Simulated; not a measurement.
# MoSTe/WSe2 (heterobilayer): the gap up the ladder of methods, part 2 of 2

Which level of theory is worth its cost for the gap of MoSTe/WSe2 (heterobilayer)?

Density functionals, hybrids and G0W0, plane waves, PAW. Known limits of the many-body steps: not at the basis limit; coarse mesh for a sheet; no spin-orbit coupling.

So far. Step 3 (LDA+SOC on the 6×6×1 mesh): The gap stands −0.25 eV against LDA. Step 4 (HSE06 on the 6×6×1 mesh): The gap stands +0.32 eV against LDA.

In doubt: masses and optical values from hybrid runs of this build are listed as unsure (step 6), which bears on the screening that GW takes from such a start.

## 5. G0W0@LDA, 6×6×1 mesh, 599 empty bands, screening to 75 eV, PAW set soft_1 files

G0W0 replaces the xc potential by the self-energy, built once from these orbitals. Only a window of levels is corrected, while the sums run over the empty bands that the input names. This step takes PAW set soft_1 files.

This step: G0W0 on LDA, plane waves, PAW; PAW set soft_1.

The input, input.yaml:

```yaml
crystal:
  lattice:
    - [3.2699375088, 0.0, 0.0]
    - [-1.6349687544, 2.8318489514, 0.0]
    - [0.0, 0.0, 43.9]
  atoms:
    - { symbol: Mo, position: [0.3333333333, 0.6666666667, 0.4252716979] }
    - { symbol: S, position: [0.6666666667, 0.3333333333, 0.4587684496] }
    - { symbol: Te, position: [0.6666666667, 0.3333333333, 0.3820193645] }
    - { symbol: W, position: [0.3333333333, 0.6666666667, 0.5802566344] }
    - { symbol: Se, position: [0.6666666667, 0.3333333333, 0.6179806355] }
    - { symbol: Se, position: [0.6666666667, 0.3333333333, 0.5424988879] }
  periodic: [true, true, false]
kpoints:
  mp_grid: { grid: [6, 6, 1] }
hamiltonian:
  xc: lda
  pseudopotentials: { kind: paw, paw: { folder: soft_1 }, xc_functional: pbe }
scf:
  occupations: { method: fixed }
  convergence: { dr2_threshold: 1.0e-10 }
gw:
  n_empty_bands: 599
  ecut_chi: 75.0
  qp_bands: [v2, c2]
  qp_kpoints: band_edges
  screening: { model: contour_deformation }
```

On the command line:

```sh
> dft run input.yaml --threads 4 --pin off --max-ram 17510MiB --backend cpu --events-out ev --progress --plain --runs-dir out
```

Numbers of over 12 decimals in the logs are rounded to 6 here.

Log:

```text
[...]
Crystal: 6 atoms, lattice volume = 406.513 Å³
Basis set: ecut = 420 eV, 8091 PW (Γ)
Bands: 50, of which v1, the nominal top of the filled ones, is band 41 counted from 1 (40 counted from 0)
Symmetry: 6 space group operations
[...]
k-points: 7 of 36 (time reversal used)
[...]
1    43     -2.8445   -13.2952    -4.0854   -18.1211  0.7278    -2.0854    -2.1040  root
[...]
6    40     -5.6930   -18.3593     0.4400   -18.1926  0.7193    -5.4211    -5.4197  root
     6    41     -4.7165   -18.5472     0.4762   -18.2410  0.7368    -4.5470    -4.5465  root
     6    42     -4.0393   -15.6003    -3.8933   -20.3256  0.7110    -3.1832    -3.2074  root
     6    43     -3.1681   -13.3156    -4.0190   -18.0792  0.7222    -2.4043    -2.4236  root
[key lines of the parts left out:]
SCF converged after 22 iterations
Free energy (F): -33440.228635 eV
Fermi energy:    -4.716458 eV
```

The job ended after 11 min (4 threads of Arm Neoverse V2, shared host; peak memory 7.4 GiB).

Numbers from this step:

```
bands summed                                 : 640
plane waves in the screening matrix          : 565
G0W0 gap on the mesh                         : 1.139 eV
k of the valence top                         : 0.3333, 0.3333, 0
k of the conduction bottom                   : 0.1667, 0.1667, 0
starting gap on the mesh                     : 0.5873 eV
least direct G0W0 gap on the computed points : 1.339 eV
```

The gap on the mesh goes from 0.59 eV to 1.14 eV, a correction of +0.55 eV. Between the two edge states, bare exchange in place of the xc potential would open the gap by 4.53 eV, and correlation takes back 3.98 eV. The start differs from the 0.54 eV found before because this mesh misses an edge.

## 6. G0W0@HSE06, 6×6×1 mesh, 278 empty bands, screening to 45 eV, PAW set soft_1 files

One-shot GW remembers its start. Another functional's orbitals and levels show by how much. Bands and cutoff are not those of the step before, so part of the change comes from them.

This step: G0W0 on HSE06, plane waves, PAW; PAW set soft_1.

input.yaml: that of step 5 with these lines changed.

```diff
@@ -16,10 +16,9 @@
 hamiltonian:
-  xc: lda
-  pseudopotentials: { kind: paw, paw: { folder: soft_1 }, xc_functional: pbe }
+  xc: hse06
+  pseudopotentials: { kind: paw, paw: { folder: soft_1 } }
 scf:
   occupations: { method: fixed }
-  convergence: { dr2_threshold: 1.0e-10 }
 gw:
-  n_empty_bands: 599
-  ecut_chi: 75.0
+  n_empty_bands: 278
+  ecut_chi: 45
   qp_bands: [v2, c2]
```

Log:

```text
[...]
Crystal: 6 atoms, lattice volume = 406.513 Å³
Basis set: ecut = 420 eV, 8091 PW (Γ)
Bands: 50, of which v1, the nominal top of the filled ones, is band 41 counted from 1 (40 counted from 0)
Symmetry: 6 space group operations
[...]
k-points: 7 of 36 (time reversal used)
[...]
1    42     -2.8475   -12.6310    -3.2633   -16.5209  0.7651    -2.2110    -2.2210  root
     1    43     -2.2649   -13.0906    -3.6375   -17.3296  0.7617    -1.6547    -1.6634  root
[...]
6    40     -5.8489   -18.2546     0.7114   -18.0076  0.7546    -5.3875    -5.3845  root
     6    41     -4.7095   -18.3864     0.7623   -17.9626  0.7709    -4.3724    -4.3710  root
     6    42     -3.6966   -15.4331    -3.3474   -19.5692  0.7484    -2.8938    -2.9080  root
     6    43     -2.7229   -13.0287    -3.5227   -17.1851  0.7596    -2.0798    -2.0893  root
[key lines of the parts left out:]
Free energy (F): -34176.206112 eV
Fermi energy:    -4.709540 eV
```

Wall time 9 min (4 threads); peak memory 8 GiB; 34 min of CPU time.

This step gave:

| Quantity | Value |
| --- | --- |
| bands summed | 319 |
| plane waves in the screening matrix | 271 |
| G0W0 gap on the mesh | 1.264 eV |
| k of the valence top | 0.3333, 0.3333, 0 |
| k of the conduction bottom | 0.1667, 0.1667, 0 |
| starting gap on the mesh | 0.9297 eV |
| least direct G0W0 gap on the computed points | 1.463 eV |

Against the run with 6×6×1 mesh, 599 empty bands, screening to 75 eV, PAW set soft_1 files on LDA, the gap moves by +0.12 eV, while the start moved by +0.34 eV.

## 7. Gap and cost by level

Times are wall times on 4 threads of Arm Neoverse V2, shared host, good to a factor of about two. G0W0 rows are gaps on the mesh, lowered by the amount that the mesh misses the start's edges, a rough step that assumes the same correction there, and left as they are where G0W0 moved an edge. Each GW time includes its own self-consistent start, and the row with a band path holds that path's cost.

```tsv
level	mesh	empty bands, cutoff	gap (eV)	least direct gap (eV)	time
LDA	6×6×1	-	0.54	0.68	11 s
LDA+SOC	6×6×1	-	0.29	0.42	47 s
HSE06	6×6×1	-	0.87	1.01	2.3 min
G0W0@LDA	6×6×1	599, 75 eV	1.10	-	11 min
G0W0@HSE06	6×6×1	278, 45 eV	1.20	-	9 min
```

## 8. Outcome

| Property | Result |
| --- | --- |
| LDA | 0.54 eV |
| LDA+SOC | 0.29 eV |
| HSE06 | 0.87 eV |
| G0W0@LDA | 1.10 eV (640 bands) |
| G0W0@HSE06 | 1.20 eV (319 bands) |
| how G0W0 is read | gap on the mesh, lowered by the amount that the mesh misses the start's edges, a rough step that assumes the same correction there |
| known limits | not at the basis limit; coarse mesh for a sheet; no spin-orbit coupling |

**Reading.** The lowest rung within 0.25 eV of G0W0@LDA is HSE06 (0.87 eV). Of the functionals, HSE06 lies nearest G0W0@LDA (−0.23 eV), at 0.21 times its time. The G0W0 values span 0.10 eV over their starting points, which themselves span 0.32 eV; the highest and lowest are at different counts of bands, so the spread is not like for like. Spin-orbit coupling changes the LDA gap by −0.25 eV; only rows marked SOC hold it. The G0W0 rows differ in bands and cutoff, so their differences hold a basis part of either sign. Bands and cutoff are finite, so the gap is not at the basis limit. The miss can reach some tenths of an eV and take either sign; the mesh is an error of its own. The mesh in the plane is coarse for a sheet; gap and any exciton binding can still move on denser ones.

[Paths, hosts, dates, memory and timing lines, banners, echoed tables and standing remarks are left out of the program output.]

[Logs are printed without paths, hosts, clocks, repeated set-up lines and the standing remarks that a program may print on its own settings, such as how far it seeks lower states.]

[Runs of the session that timed out or met a known fault of the program may be left out.]

[Cells called generated may have been cut or substituted from an entry of the Crystallography Open Database or the Materials Project.]

[Hosts, paths, dates, database ids (printed as entryN), source tags and the programs' standing remarks are cut or masked in the printed files.]
